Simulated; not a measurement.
# Stack of 1T-ZrSSe under alpha-Al2Se3 ferroelectric layer, shifted by a third of the diagonal in a perpendicular field

What dipole does a perpendicular field induce in the stack of 1T-ZrSSe under alpha-Al2Se3 ferroelectric layer, shifted by a third of the diagonal, and does the gap follow? A positive field points along +c.

Calculated with an electronic-structure code; plane-wave DFT, PBE-D3(BJ), built-in PAW.

### 1. The starting structure

The cell holds 8 atoms: 4 Se, 1 Zr, 1 S and 2 Al. Cell: a = 3.765 Å, b = 3.765 Å, c = 56.964 Å, α = 90.0°, β = 90.0°, γ = 120.0°. Regions: layer 1: 1T-ZrSSe, 3 atoms (1 Se, 1 Zr and 1 S); layer 2: alpha-Al2Se3 ferroelectric layer, 5 atoms (3 Se and 2 Al). Vacuum lies along c.

### 2. Relaxing the slab

The starting cell is a guess, so the in-plane lattice and the atoms are relaxed first, with the slab cut off from its images along the normal.

input.yaml reads:

```yaml
crystal:
  lattice:
    - [3.765, 0.0, 0.0]
    - [-1.8825, 3.2605856452, 0.0]
    - [0.0, 0.0, 56.9643762401]
  atoms:
    - { symbol: Se, position: [0.6666666667, 0.3333333333, 0.3862062828] }
    - { symbol: Zr, position: [0.0, 0.0, 0.417360503] }
    - { symbol: S, position: [0.3333333333, 0.6666666667, 0.4441768602] }
    - { symbol: Se, position: [0.3333333333, 0.6666666667, 0.4977190948] }
    - { symbol: Al, position: [0.6666666667, 0.3333333333, 0.5200134999] }
    - { symbol: Se, position: [0.6666666667, 0.3333333333, 0.5623206427] }
    - { symbol: Al, position: [0.0, 0.0, 0.5918501784] }
    - { symbol: Se, position: [0.3333333333, 0.6666666667, 0.6137937172] }
  periodic: [true, true, false]
kpoints:
  mp_grid: { grid: [12, 12, 1] }
hamiltonian:
  xc: pbe
  dispersion: d3bj
scf:
  occupations: { method: fermi_dirac, width: 0.05 }
  convergence: { dr2_threshold: 1.0e-09 }
relax:
  f_tol: 0.004
  max_steps: 90
  cell: {}
output:
  write_potential: true
  write_density: true
  volumetric_format: npy
```

Launch:

```console
> dft run input.yaml --threads 4 --pin off --max-ram 6144MiB --backend cpu --events-out ev --progress --plain --runs-dir out
```

Numbers of over 12 decimals in the logs are rounded to 6 here.

What it wrote:

```text
Warning: relax.cell: scf.convergence.dr2_threshold = 1e-9 eV is looser than the 1.51698288089e-10 eV advised for a relaxation that steers and ends on the stress (1e-10 eV for each atom of the cell: 8, times the square of relax.cell.stress_2d_tol = 0.05 N/m over 23.0 Å (the atoms' height at the walk's start and 5 Å past either face), 2.177e-2 GPa, over a crystal's default 0.05). What an SCF threshold leaves in a stress goes as its square root, and in the free energy as the threshold itself, and one threshold admits the most on a small cell: [figures from the program's tests cut] Set scf.convergence.dr2_threshold to 1.51698288089e-10 eV or tighter. [rest of the remark cut]
Engine: dft, x86_64-unknown-linux-gnu
Pseudopotentials: kind: paw
Pseudopotential: Se, paw, valence charge 16, recommended cutoff 420 eV (normal), Se.paw
Pseudopotential: Zr, paw, valence charge 12, recommended cutoff 420 eV (normal), Zr.paw
Pseudopotential: S, paw, valence charge 6, recommended cutoff 420 eV (normal), S.paw
Pseudopotential: Al, paw, valence charge 3, recommended cutoff 420 eV (normal), Al.paw
Functional definition: PBE
  parameter kappa = 0.804
  parameter beta = 0.066725
  exchange = pbe_x(kappa = kappa, mu = beta*pi^2/3)
  correlation = pbe_c(beta = beta)
Crystal: 8 atoms, lattice volume = 699.301 Å³
Basis set: ecut = 420 eV, 13739 PW (Γ), exchange–correlation on 54×54×768 points (8 copies of the dense FFT grid, shifted against one another)
Bands: 53, of which v1, the nominal top of the filled ones, is band 44 counted from 1 (43 counted from 0)
Symmetry: 6 space group operations
Space group: P3m1 (ITA 156), of the structure as read, at distance tolerance 8.9e-5 Å
k-points: 19 of 144 (time reversal used)
Non-local potential: Se, projectors of the file, l = 0: 2, l = 1: 2, l = 2: 3, l = 3: 1
Non-local potential: Zr, projectors of the file, l = 0: 3, l = 1: 2, l = 2: 2, l = 3: 2
Non-local potential: S, projectors of the file, l = 0: 2, l = 1: 2, l = 2: 2
Non-local potential: Al, projectors of the file, l = 0: 2, l = 1: 2, l = 2: 1
PAW form: soft (Blöchl's): semilocal exchange-correlation on the pseudo side does not see the compensation charge
PAW one-centre angular grid: Se, 590 points (default); XC on 64 Gauss nodes
PAW one-centre angular grid: Zr, 590 points (default); XC on 64 Gauss nodes
PAW one-centre angular grid: S, 110 points (default); XC on 64 Gauss nodes
PAW one-centre angular grid: Al, 110 points (default); XC on 64 Gauss nodes
Initial density: superposition of atomic densities (neutral atoms: chi_scale 0, normalization atom), corrected by the library's trained network
Initial wavefunctions: pseudopotential atomic-orbital guess
Functional: x = pbe(κ = 0.804, μ = 0.219515), c = pbe(β = 0.066725)
SCF iter   1: F=—  HF=-28047.518645 eV  |F-HF|=—  |Δ(HF+E_count)|=         —  Δρ=1.32e-3  dr2=6.76e-1  ethr=1.77e-3  ⟨swp⟩=16.8  Hψ=5711  notcnv=0  defer=5
preconditioner: auto → Resta (q_TF=auto, 1.931 Å⁻¹)  ε∞=2.2  [insulator: Δε(μ)=0.392 eV  Ē_g=8.225 eV  σ=0.050 eV  W_gap=0.96  n_scr=52 (ndim 8)  ℏωp=8.9 eV  f_vac=0.709  D(μ)=0.03/eV (n_scr^D=0)  ε∞_Penn≈2.2  vacuum switching on, ρ_ref=4.9e-3 e/Å³]
SCF iter   2: F=—  HF=-28048.611723 eV  |F-HF|=—  |Δ(HF+E_count)|=    1.09e0  Δρ=1.88e-2  dr2=1.89e2  ethr=7.68e-4  ⟨swp⟩=4.7  Hψ=1700  notcnv=0  defer=34  recentre
preconditioner: auto → LDOS  [metal: Δε(μ)=0.029 eV  Ē_g=7.806 eV  σ=0.050 eV  W_gap=0.14  n_scr=52 (ndim 8)  ℏωp=8.9 eV  f_vac=0.709  D(μ)=7.22/eV (n_scr^D=24)  β→1.0]
SCF iter   3: F=—  HF=-28047.508863 eV  |F-HF|=—  |Δ(HF+E_count)|=    1.10e0  Δρ=1.08e-3  dr2=5.75e-1  ethr=7.68e-4  ⟨swp⟩=4.0  Hψ=1620  notcnv=0  defer=23
SCF iter   4: F=—  HF=-28047.489930 eV  |F-HF|=—  |Δ(HF+E_count)|=   1.89e-2  Δρ=8.08e-4  dr2=3.87e-1  ethr=6.53e-4  ⟨swp⟩=1.5  Hψ=1172  notcnv=0  defer=27
SCF iter   5: F=—  HF=-28047.479239 eV  |F-HF|=—  |Δ(HF+E_count)|=   1.07e-2  Δρ=8.54e-4  dr2=3.32e-1  ethr=4.40e-4  ⟨swp⟩=1.8  Hψ=1127  notcnv=0  defer=36
SCF iter   6: F=—  HF=-28047.470244 eV  |F-HF|=—  |Δ(HF+E_count)|=   9.00e-3  Δρ=6.88e-4  dr2=2.34e-1  ethr=3.77e-4  ⟨swp⟩=2.1  Hψ=1121  notcnv=0  defer=38
SCF iter   7: F=—  HF=-28047.463307 eV  |F-HF|=—  |Δ(HF+E_count)|=   6.94e-3  Δρ=5.68e-4  dr2=1.74e-1  ethr=2.66e-4  ⟨swp⟩=1.7  Hψ=1190  notcnv=0  defer=50
SCF iter   8: F=—  HF=-28047.457384 eV  |F-HF|=—  |Δ(HF+E_count)|=   5.92e-3  Δρ=5.19e-4  dr2=1.22e-1  ethr=1.98e-4  ⟨swp⟩=1.8  Hψ=1052  notcnv=0  defer=50
SCF iter   9: F=—  HF=-28047.454492 eV  |F-HF|=—  |Δ(HF+E_count)|=   2.89e-3  Δρ=4.30e-4  dr2=9.33e-2  ethr=1.39e-4  ⟨swp⟩=1.6  Hψ=1018  notcnv=0  defer=50
SCF iter  10: F=—  HF=-28047.450414 eV  |F-HF|=—  |Δ(HF+E_count)|=   4.08e-3  Δρ=2.75e-4  dr2=2.75e-2  ethr=1.06e-4  ⟨swp⟩=2.1  Hψ=1096  notcnv=0  defer=50
SCF iter  11: F=—  HF=-28047.450845 eV  |F-HF|=—  |Δ(HF+E_count)|=   4.31e-4  Δρ=4.59e-4  dr2=7.96e-2  ethr=3.12e-5  ⟨swp⟩=2.5  Hψ=1365  notcnv=0  defer=46  recentre
SCF iter  12: F=—  HF=-28047.450095 eV  |F-HF|=—  |Δ(HF+E_count)|=   7.50e-4  Δρ=2.34e-4  dr2=2.64e-2  ethr=3.12e-5  ⟨swp⟩=2.2  Hψ=1119  notcnv=0  defer=46
SCF iter  13: F=—  HF=-28047.449049 eV  |F-HF|=—  |Δ(HF+E_count)|=   1.05e-3  Δρ=1.08e-4  dr2=3.41e-3  ethr=3.00e-5  ⟨swp⟩=1.8  Hψ=1045  notcnv=0  defer=45
SCF iter  14: F=—  HF=-28047.448927 eV  |F-HF|=—  |Δ(HF+E_count)|=   1.22e-4  Δρ=2.25e-5  dr2=1.21e-5  ethr=3.88e-6  ⟨swp⟩=2.0  Hψ=1287  notcnv=0  defer=43
SCF iter  15: F=—  HF=-28047.448914 eV  |F-HF|=—  |Δ(HF+E_count)|=   1.30e-5  Δρ=1.00e-5  dr2=1.79e-5  ethr=1.37e-8  ⟨swp⟩=3.3  Hψ=1640  notcnv=0  defer=43
SCF iter  16: F=—  HF=-28047.448916 eV  |F-HF|=—  |Δ(HF+E_count)|=   1.78e-6  Δρ=7.30e-6  dr2=2.09e-5  ethr=1.37e-8  ⟨swp⟩=2.1  Hψ=1177  notcnv=0  defer=43
SCF iter  17: F=—  HF=-28047.448912 eV  |F-HF|=—  |Δ(HF+E_count)|=   4.57e-6  Δρ=2.02e-6  dr2=7.44e-7  ethr=1.37e-8  ⟨swp⟩=1.4  Hψ=1010  notcnv=0  defer=43
SCF iter  18: F=—  HF=-28047.449066 eV  |F-HF|=—  |Δ(HF+E_count)|=   1.55e-4  Δρ=9.73e-7  dr2=1.61e-7  ethr=8.46e-10  ⟨swp⟩=2.5  Hψ=1286  notcnv=0  defer=43
SCF iter  19: F=—  HF=-28047.449066 eV  |F-HF|=—  |Δ(HF+E_count)|=  1.89e-10  Δρ=2.90e-7  dr2=1.98e-9  ethr=1.83e-10  ⟨swp⟩=1.8  Hψ=1122  notcnv=0  defer=43
SCF iter  20: F=—  HF=-28047.449066 eV  |F-HF|=—  |Δ(HF+E_count)|=   2.09e-9  Δρ=1.91e-7  dr2=6.77e-9  ethr=1.14e-12  ⟨swp⟩=11.7  Hψ=7074  notcnv=0
SCF iter  21: F=-28047.449066 eV  HF=-28047.449066 eV  |F-HF|=7.02e-10  |Δ(HF+E_count)|=  7.64e-11  Δρ=4.98e-8  dr2=6.79e-11  ethr=1.14e-12  ⟨swp⟩=7.8  Hψ=6017  notcnv=0
SCF 1 converged in 21 iterations: F = -28047.449066 eV  dr2 = 6.79e-11
[...]
relax step   4: F+E_penalty+E_count = -28047.94825759 eV  Δ(F+E_penalty+E_count) = +9.832e-3 eV  max|allowed force component| = 6.222e-1 eV/Å  Δτ_max = 0.0662 Å  P = -0.380 N/m  Ω = 687.902 Å³  energy of the carried Pulay correction = +3.438e-4 eV  fix = [c, alpha, beta]  (11 SCF iters, rejected (line search))
[...]
relax step   5: F+E_penalty+E_count = -28047.96927798 eV  Δ(F+E_penalty+E_count) = -1.119e-2 eV  max|allowed force component| = 1.087e-1 eV/Å  Δτ_max = 0.0318 Å  P = -0.073 N/m  Ω = 682.846 Å³  energy of the carried Pulay correction = +4.981e-4 eV  fix = [c, alpha, beta]  reactions: c -0.000 N/m  (10 SCF iters, accepted)
[...]
relax step   6: F+E_penalty+E_count = -28047.97018224 eV  Δ(F+E_penalty+E_count) = -9.043e-4 eV  max|allowed force component| = 2.565e-2 eV/Å  Δτ_max = 0.0227 Å  P = +0.055 N/m  Ω = 681.751 Å³  energy of the carried Pulay correction = +5.316e-4 eV  fix = [c, alpha, beta]  reactions: c +0.000 N/m  (10 SCF iters, accepted)
[...]
relax step   7: F+E_penalty+E_count = -28047.97026645 eV  Δ(F+E_penalty+E_count) = -8.420e-5 eV  max|allowed force component| = 3.433e-3 eV/Å  Δτ_max = 0.0112 Å  P = +0.020 N/m  Ω = 681.807 Å³  energy of the carried Pulay correction = +5.299e-4 eV  fix = [c, alpha, beta]  reactions: c +0.000 N/m  (9 SCF iters, accepted)
Basis set: ecut = 420 eV, 13379 PW (Γ), exchange–correlation on 50×50×768 points (8 copies of the dense FFT grid, shifted against one another)
Initial wavefunctions: pseudopotential atomic-orbital guess (no wavefunctions were taken with the density)
iter 1 solved again at ethr=7.89e-7 eV; its pass at ethr=3.10e-3 eV (dr2=6.94e-4 eV) is discarded
SCF iter   1: F=—  HF=-28047.969506 eV  |F-HF|=—  |Δ(HF+E_count)|=         —  Δρ=9.18e-6  dr2=9.59e-8  ethr=7.89e-7  ⟨swp⟩=6.1  Hψ=9642  notcnv=0
eigensolver tolerance schedule: the retry pair's looser diagonalisation over-reported the residual by 7243.33 of it (diagonalisation noise at an unbounded share of the residual, at the tolerance the schedule requests for it); recorded, not acted on — ethr = c·dr2/N_el stays at c = 1.0e-1
preconditioner: auto → LDOS  [insulator: Δε(μ)=0.134 eV  Ē_g=8.465 eV  σ=0.050 eV  W_gap=0.57  n_scr=34 (ndim 8)  ℏωp=9.0 eV  f_vac=0.711  D(μ)=0.78/eV (n_scr^D=8)  ε∞_Penn≈2.1  β→1.0]
SCF iter   2: F=—  HF=-28047.969741 eV  |F-HF|=—  |Δ(HF+E_count)|=   2.35e-4  Δρ=3.00e-6  dr2=1.91e-7  ethr=1.09e-10  ⟨swp⟩=5.7  Hψ=3590  notcnv=0
SCF iter   3: F=—  HF=-28047.969741 eV  |F-HF|=—  |Δ(HF+E_count)|=   6.58e-8  Δρ=1.90e-6  dr2=1.07e-7  ethr=1.09e-10  ⟨swp⟩=3.0  Hψ=2022  notcnv=0
SCF iter   4: F=—  HF=-28047.969741 eV  |F-HF|=—  |Δ(HF+E_count)|=   1.42e-8  Δρ=6.41e-7  dr2=2.54e-9  ethr=1.09e-10  ⟨swp⟩=2.9  Hψ=1681  notcnv=0
SCF iter   5: F=—  HF=-28047.969741 eV  |F-HF|=—  |Δ(HF+E_count)|=   1.80e-9  Δρ=2.60e-7  dr2=1.83e-9  ethr=1.14e-12  ⟨swp⟩=19.0  Hψ=8509  notcnv=0
SCF iter   6: F=-28047.969741 eV  HF=-28047.969741 eV  |F-HF|=5.82e-11  |Δ(HF+E_count)|=  4.22e-10  Δρ=9.47e-8  dr2=1.11e-10  ethr=1.14e-12  ⟨swp⟩=8.1  Hψ=6118  notcnv=0
SCF 8 converged in 6 iterations: F = -28047.969741 eV  dr2 = 1.11e-10
relax step   8: F+E_penalty+E_count = -28047.96974056 eV  Δ(F+E_penalty+E_count) = +5.259e-4 eV  max|allowed force component| = 3.420e-3 eV/Å  Δτ_max = 0.0000 Å  P = +0.018 N/m  Ω = 681.807 Å³  fix = [c, alpha, beta]  reactions: c +0.000 N/m  stress off target by 1.76e-2 N/m on what of the cell is left free  SCF on the basis re-selected at this cell (its energy is not comparable with the rows above)  (6 SCF iters)
basis re-selected at this cell: Δ(F+E_penalty+E_count) = +5.259e-4 eV, ΔP = -0.003 N/m vs the last step (what re-selecting the basis moved, of the pressure what is left beyond the Pulay correction that the steps carried, after the strain that the cell walked since its last selection, with what the two solves' SCF thresholds leave and, on support functions, any second-order correction that the steps lacked; it is no measure of the basis error at this ecutwfc). The dense FFT grid was sized anew with the basis: this SCF ran on 25×25×384 points, the steps before it on 27×27×384, so part of this shift can come from that change (see relax.cell in the input reference). [rest of the remark cut]
WARN: The output density's exchange-correlation potential varies sharply where the density is thin. Do not read a vacuum level from v_tot or v_xc, or from such a field of the output density. On a cell that repeats whose density bears no net charge and no dipole along the vacuum's axis use v_es (v_loc + v_h of the components); under efield.dipole_correction with no amplitude use v_es + v_field, which holds any externa [...]
SCF converged after 6 iterations
Free energy (F): -28047.969741 eV
Harris-Foulkes:  -28047.969741 eV  (|F-HF|=5.82e-11)
Internal energy: -28047.962850 eV  (E = F + TS)
E sigma→0 (E₀):  -28047.966295 eV
Entropy (-TS):   -0.006890 eV (-0.861 meV/atom)
Fermi energy:    -5.749262 eV
--- Per-component energies (eV) ---
  E_band       = -2878.121905
  E_kinetic    = 963.760764
  E_local      = -525407.950892  (includes V_loc(G=0)·N_el)
  E_nonlocal   = -2258.486792
  E_hartree    = 261885.026519
  E_xc         = -757.938116
  E_vxc        = -732.649812  (∫ρ·V_xc dr)
  E_paw        = -12131.775225  (= ΣΔE_a)
  E_vpaw       = 787.152413  (= ΣTr[D̂ρ^β])
  E_aug_tail   = -0.002348  (compensation charges beyond the density's cutoff)
  E_ewald      = 249661.723157
  E_disp       = -2.319918  (pairwise vdW)
  E_smearing   = -0.006890  (= −TS)
  E_closure    = -0.000000  (closes the sum)
  Σ components = -28047.969741   (vs F -28047.969741, Δ=0.00e0)
--- Forces (eV/Å), atoms counted from 1 ---
  atom   1  Se     0.00000000    -0.00000000    -0.00275006
  atom   2  Zr     0.00000000     0.00000000     0.00133543
  atom   3  S      0.00000000     0.00000000     0.00090613
  atom   4  Se     0.00000000     0.00000000     0.00008973
  atom   5  Al     0.00000000    -0.00000000    -0.00010984
  atom   6  Se     0.00000000     0.00000000    -0.00295866
  atom   7  Al     0.00000000     0.00000000     0.00341941
  atom   8  Se     0.00000000    -0.00000000     0.00006423
  max |Σ_I F_I| component: 3.63e-6 eV/Å
--- 2D stress c σ (N/m, compression-positive) ---
        0.017552      -0.000000       0.000000
       -0.000000       0.017552       0.000000
        0.000000       0.000000       0.000000
  P = ½ c Tr σ = 0.0176 N/m
--- Band table (eV; the first three rows and the last of 19) ---
  k-point 0: bands = [... 40 lower, -6.3292, -6.3292, -5.8722, -5.8722, -5.1067, -5.1067, -4.3594, -3.7764, ... 5 higher]
  k-point 1: bands = [... 40 lower, -6.6148, -6.5248, -6.2341, -5.8337, -5.0317, -4.8366, -4.2128, -3.3609, ... 5 higher]
  k-point 2: bands = [... 40 lower, -6.9714, -6.8994, -6.7389, -5.8684, -5.1234, -4.3605, -3.9322, -2.9702, ... 5 higher]
  k-point 18: bands = [... 40 lower, -8.3246, -8.2096, -7.9090, -6.3472, -4.3714, -3.8701, -3.7683, -3.6093, ... 5 higher]
  the weakly bound empty levels are not read free of the cell's end (no_gap_told)
--- Relaxed structure (7 steps of the walk, 6 accepted, 1 SCFs on fresh bases) ---
  F+E_penalty+E_count = -28047.96974056 eV   max|allowed force component| = 3.420e-3 eV/Å   (the final SCF, on the basis selected at the relaxed cell)
  cell:  # Å, volume = 681.8072 Å³
    - [3.717610, 0, 0]
    - [-1.858805, 3.219545, 0]
    - [0, 0, 56.9643762401]
  atoms:
    - { symbol: Se, position: [0.666667, 0.333333, 0.386505] }
    - { symbol: Zr, position: [-1.1838341139128476e-18, 0, 0.415246] }
    - { symbol: S, position: [0.333333, 0.666667, 0.439778] }
    - { symbol: Se, position: [0.333333, 0.666667, 0.502500] }
    - { symbol: Al, position: [0.666667, 0.333333, 0.522616] }
    - { symbol: Se, position: [0.666667, 0.333333, 0.563288] }
    - { symbol: Al, position: [-5.943405853971132e-19, 0, 0.590789] }
    - { symbol: Se, position: [0.333333, 0.666667, 0.612718] }
```

Elapsed: 7.2 min, on 4 threads of Intel Xeon at 2.50GHz (Skylake/Cascade Lake), shared host; peak memory 1.5 GiB; 25 min of CPU time.

Step by step:

```csv
step,energy less that of the first step (eV),largest force component (eV/Å),volume (Å³)
1,0.0000,1.7894,699.30
2,-0.4553,0.3749,691.33
3,-0.5090,0.3009,688.63
4,-0.4992,0.6222,687.90
5,-0.5202,0.1087,682.85
6,-0.5211,0.0257,681.75
7,-0.5212,0.0034,681.81
8*,-0.5207,0.0034,681.81
```

Relaxation steps marked * repeat the geometry before them on a plane-wave basis chosen anew for their cell, so energy and pressure can jump there. Relaxation step 4 was tried and not accepted.

Forces are held to the 6 operations that the run works with; a distortion that breaks them can't arise in this run.

```csv
cell as run,before,after,change
a (Å),3.765,3.718,-1.3 %
b (Å),3.765,3.718,-1.3 %
```

The atoms that moved most (Å, along periodic axes as changes of fractional coordinates times the final cell, across vacuum about the mean position):

```csv
atom,dx,dy,dz,length
Se4,0.000,0.000,0.272,0.272
S3,0.000,0.000,-0.251,0.251
Al5,0.000,0.000,0.148,0.148
Zr2,0.000,0.000,-0.120,0.120
Se8,0.000,0.000,-0.061,0.061
Al7,0.000,0.000,-0.060,0.060
Se6,0.000,0.000,0.055,0.055
Se1,0.000,0.000,0.017,0.017
```

Numbers from this step:

- energy at zero smearing: -28047.9663 eV

The lattice constant a goes from 3.765 to 3.718 Å.

[end of part 1 of 2]

[Logs are printed without paths, hosts, clocks, repeated set-up lines and the standing remarks that a program may print on its own settings, such as how far it seeks lower states.]

[Hosts, paths, dates, database ids (printed as entryN), source tags and the programs' standing remarks are cut or masked in the printed files.]

[Maps of the electrostatic potential energy from the program leave out the sawtooth potential of an applied field or a dipole correction, so their vacuum need not be flat; planar profiles and work functions include it.]
